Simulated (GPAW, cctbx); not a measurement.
# Bonding in Na2GaF4 as X-rays see it

Question: by how much does bonding change the X-ray structure factors of Na2GaF4, and what does a routine refinement make of it?

The start was made by putting kin elements into a known structure type; the compound need not exist, or be stable, in this form. All numbers below are calculated.

### 1. Relax the structure

The density hangs on the geometry, so cell and atoms are relaxed first, with the symmetry held. The cutoff is set higher than for the density because stress converges slowly with plane waves.

Settings: GPAW 26.7.0, PBE, 900 eV, 4×4×4 k-points, Fermi–Dirac width 0.05 eV, BFGS to 0.03 eV/Å.

```text
cell
1.0
     0.000000000   -3.751000000    0.000000000
     3.751000000    0.000000000    0.000000000
    -1.875500000    1.875500000    6.400000000
Ga Na F
1 2 4
Direct
0.000000000 0.000000000 0.000000000
0.645300000 0.645300000 0.290600000
0.354700000 0.354700000 0.709400000
0.000000000 0.500000000 0.000000000
0.500000000 0.000000000 0.000000000
0.856400000 0.856400000 0.712800000
0.143600000 0.143600000 0.287200000
```

```console
$ OMP_NUM_THREADS=1 mpirun -n 4 gpaw python run.py > gpaw.log
```

```text
BFGS:    0      -27.482592        2.714361
BFGS:    1      -27.802967        2.091366
BFGS:    2      -28.658816        1.195470
BFGS:    3      -29.052146        0.742381
...
BFGS:   19      -29.498723        0.075887
BFGS:   20      -29.494093        0.036304
BFGS:   21      -29.492213        0.004511
cell  4.1668 4.1668 6.6810  108.17 108.17 90.00
volume 104.109 A^3, largest force 0.005 eV/A, largest stress 0.04 GPa
```

The cell moved far, while the k-mesh and basis were chosen for the start, so the final shape may be somewhat biased.

After 21 steps the volume has changed by +15.6 % and the energy by -2.010 eV; the largest stress left is 0.04 GPa. It took 5.9 min on 4 cores of AMD EPYC 9R14 (Zen 4) (shared host), peak memory 1.9 GiB.

Relaxed structure: I4/mmm (no. 139), a = 4.1668 Å, b = 4.1668 Å, c = 11.9924 Å, α = 90.00°, β = 90.00°, γ = 90.00°.

```csv
atom,mult.,x,y,z
Ga1,2,0,0,0
Na1,4,1/2,1/2,0.1456
F1,4,1/2,0,0
F2,4,1/2,1/2,0.3271
```

### 2. The all-electron density

X-rays see the whole electron density, so the PAW density is rebuilt with its core regions. Subtracting spherical free atoms from the same code cancels the cores and leaves the deformation density Δρ, the part due to bonding.

Settings: PBE, 550 eV, 5×5×5 k-points, Fermi–Dirac width 0.05 eV; primitive cell of 7 atoms.

```console
$ OMP_NUM_THREADS=1 mpirun -n 4 gpaw python run.py > gpaw.log
```

```text
|iter:   1|       0s |  -31.212406 | -0.63 |       |
|iter:   2|       1s |  -30.651342 | -2.02 | -1.08 |
|iter:   3|       2s |  -29.084420 | -0.76 | -1.13 |
...
|iter:   8|       7s |  -29.087080c| -6.20 | -3.43 |
|iter:   9|       8s |  -29.087084c| -7.26 | -4.08c|
|iter:  10|       8s |  -29.087084c| -7.49c| -4.89c|
```

```text
gpts.py:43: UserWarning: Initial realspace grid (24,24,40) inconsistent with symmetries.
gpts.py:43: UserWarning: Initial realspace grid (24,24,40) inconsistent with symmetries.
gpts.py:43: UserWarning: Initial realspace grid (24,24,40) inconsistent with symmetries.
gpts.py:43: UserWarning: Initial realspace grid (24,24,40) inconsistent with symmetries.
gpts.py:70: UserWarning: Using symmetrized grid: (40,40,40).
gpts.py:70: UserWarning: Using symmetrized grid: (40,40,40).
gpts.py:70: UserWarning: Using symmetrized grid: (40,40,40).
gpts.py:70: UserWarning: Using symmetrized grid: (40,40,40).
grid (80, 80, 80)  electrons 89.000  moved by bonding 1.356 e
deformation density beyond 0.5 A of the nuclei: max 0.157, min -0.071 e/A^3
atom        x       y       z   Voronoi charge  moment
Ga1    0.0000  0.0000  0.0000      0.335       0.00
Na2    0.6456  0.6456  0.2912      0.282       0.00
Na3    0.3544  0.3544  0.7088      0.282       0.00
F 4    0.0000  0.5000  0.0000     -0.193       0.00
F 5    0.5000  0.0000  0.0000     -0.193       0.00
F 6    0.8271  0.8271  0.6543     -0.256       0.00
F 7    0.1729  0.1729  0.3457     -0.256       0.00
mean inner potential of superposed free atoms 11.089 V
total magnetic moment 0.000 muB
```

Deformation density in a plane through the shortest contact of the Ga atom at the origin, in 0.01 e/Å³ (clipped at ±99); x from -1.6 to 3.7 Å, y from 2.4 down to -2.4 Å:

```text
 -1  -1   3  11   .   .  12   3  -1  -1  -2  -2  -2  -2  -2  -2
 -2   0   3  14   .   .  13   4   0  -1  -2  -2  -2  -2  -2  -2
 -1  -1   2   7   5   3   8   2  -1  -1  -1  -1  -1  -2  -2  -2
  0  -1  -2   1   4   4   1  -1  -1  -1   0   1   0  -1  -2  -2
  4   0  -3  -5  -5  -5  -5  -4   0   4   6   6   4   1  -1  -2
 13   5  -3  -6   .   .  -6  -4   4  13   .   .  11   4  -1  -1
  3   8  -2  -2   .   .  -1  -3   7   8   .   .   9   5   0  -2
 13   5  -3  -6   .   .  -6  -4   4  13   .   .  12   4  -1  -1
  4   0  -3  -5  -5  -5  -5  -4   0   4   6   6   4   1  -1  -2
  0  -1  -2   1   4   4   1  -1  -1  -1   0   1   0  -1  -2  -2
 -1  -1   2   7   5   3   8   2  -1  -1  -1  -1  -1  -2  -2  -2
 -2   0   3  14   .   .  13   4   0  -1  -2  -2  -2  -2  -2  -2
 -1  -1   3  12   .   .  12   3  -1  -1  -2  -2  -2  -2  -2  -2
```

Atoms in or within 0.15 Å of the plane: Ga (0.0, 0.0), F (0.0, 2.1), F (0.0, -2.1), F (2.1, 0.0) Å. Dots mark points within about 0.45 Å of a nucleus; large values next to them are atomic features.

F gains most (-0.22 e) and Ga loses most (+0.34 e), in averages over each element's sites; F is the most electronegative element, but the order of the others doesn't follow electronegativity. Such charges fall far short of formal ones, since overlapping free atoms already put density on their neighbours. Along the shortest contact from the Ga atom at the map's origin, Ga–F at 2.07 Å, Δρ is +0.02 e/Å³ at the midpoint and highest, +0.15, 1.44 Å from Ga (points within 0.5 Å of a nucleus left out): little sits at the middle, as in a polar contact, whose build-up shifts to the more electronegative atom. At the midpoints of other shortest contacts it is +0.02 (Na–F, 2.18 Å) and -0.02 (F–F, 2.94 Å) e/Å³. Point values carry grid noise of about 0.01 e/Å³. The run needed 10 iterations, 21 s.

### 3. Structure factors

The Fourier components of Δρ, added to those of the free atoms, give the static X-ray structure factors; the Mott–Bethe relation turns them into the Fourier components V of the potential that fast electrons feel.

```text
static structure factors of the conventional cell: F in electrons, V (Mott-Bethe) in volts
   h  k  l      d  |F| table  |F| free   |F| DFT   change   |V| free  |V| DFT  change %
   0  0  2  5.9962    63.083    63.032    62.977   -0.055     2.644    2.687      1.6
   1  0  1  3.9360    47.265    47.226    47.614    0.387     1.606    1.474     -8.2
   0  0  4  2.9981    40.351    40.316    40.786    0.470     1.285    1.192     -7.2
   1  1  0  2.9464    87.074    87.024    87.011   -0.013     3.626    3.629      0.1
   1  0  3  2.8846    55.415    55.538    54.234   -1.304     2.066    2.305     11.6
   1  1  2  2.6444     1.255     0.960     2.561    1.601     0.718    0.472    -34.3
   1  1  4  2.1014    12.834    12.627    13.443    0.817     1.221    1.142     -6.5
   2  0  0  2.0834   126.300   125.664   126.874    1.211     5.001    4.885     -2.3
   1  0  5  2.0787    67.135    66.851    67.264    0.413     2.370    2.331     -1.7
   0  0  6  1.9987   113.876   113.289   114.272    0.984     4.446    4.360     -1.9
   2  0  2  1.9680    48.404    48.198    48.461    0.263     1.549    1.527     -1.4
   2  1  1  1.8414    37.334    37.165    37.390    0.225     1.102    1.086     -1.5
   2  0  4  1.7109    32.435    32.279    32.440    0.161     0.936    0.926     -1.1
   2  1  3  1.6890    48.541    48.289    48.242   -0.047     1.164    1.166      0.3
```

The largest X-ray change is +1.60 e on 112, 166.8 % of |F|. For electrons V goes as (Z − F)/g², and among components above 0.1 V the largest relative change is this: |V| of 112 moves by -34.3 % (0.72 to 0.47 V) against +166.8 % in |F|. The tabulated Hartree–Fock atoms differ from the free DFT atoms by up to 0.64 e, so the choice of reference atom matters too.

### 4. Refining ordinary atoms against data with bonding

Routine crystallography fits spherical atoms. To see the bias, intensities are simulated from tabulated atoms plus the DFT change ΔF, so that bonding alone can misfit (4794 reflections of the full sphere, merged to the counts below, to 0.45 Å, 1.5 % proportional noise plus counting noise, assumed isotropic U as listed, Δρ smeared by the mean U) and refined with cctbx over different ranges.

```csv
range,data,R1,GooF,U Ga1 (true 0.0042),U Na1 (true 0.0059),U F1 (true 0.0062),U F2 (true 0.0062),largest shift (Å),"Δρ max, min (e/Å³)"
all data,399,0.0054,1.37,0.0042,0.0059,0.0062,0.0062,0.0005,"0.29, -0.22"
"low resolution, d > 0.84",74,0.0057,2.33,0.0043,0.0060,0.0062,0.0063,0.0002,"0.16, -0.09"
"high order, d < 0.75",300,0.0053,1.06,0.0042,0.0059,0.0061,0.0061,0.0006,"0.17, -0.21"
"occupancies free, d > 0.7",122,0.0051,1.61,0.0043,0.0061,0.0069,0.0072,0.0011,"0.11, -0.11"
```

With all data GooF is 1.37, so the misfit of spherical atoms stands above the noise; the top residual peak lies 0.32 Å from F and 2.11 Å from Ga. No U is off by more than 3 s.u. at low resolution. With Ga1 held at 1 and the scale free, the other occupancies refine to Na1 1.002(0.003), F1 1.021(0.004) and F2 1.024(0.004), on sites that are all full: they absorb part of the misfit, and only ratios to the fixed site mean anything.

### 5. Answer

Bonding moves 1.36 e in the primitive cell of Na2GaF4 and changes the structure factors of the conventional cell in the table above by at most 1.60 e (112, 166.8 %), and among reflections above 2 % of the strongest by up to 6.5 % (114). The shortest bond, Ga–F, has Δρ = +0.02 e/Å³ at its midpoint, low for a shared bond; with the charge transfer this is a polar contact. With all data GooF is 1.37, so the misfit of spherical atoms stands above the noise. Limits: static density, frozen cores, no spin–orbit coupling.

[Outputs are excerpts: Python notices, other lines and further rows are left out; steps that failed or that the build refused (PBEsol, TPSS) are not shown.]

[Logs are printed without paths, hosts, clocks, repeated set-up lines and the standing remarks that a program may print on its own settings, such as how far it seeks lower states.]
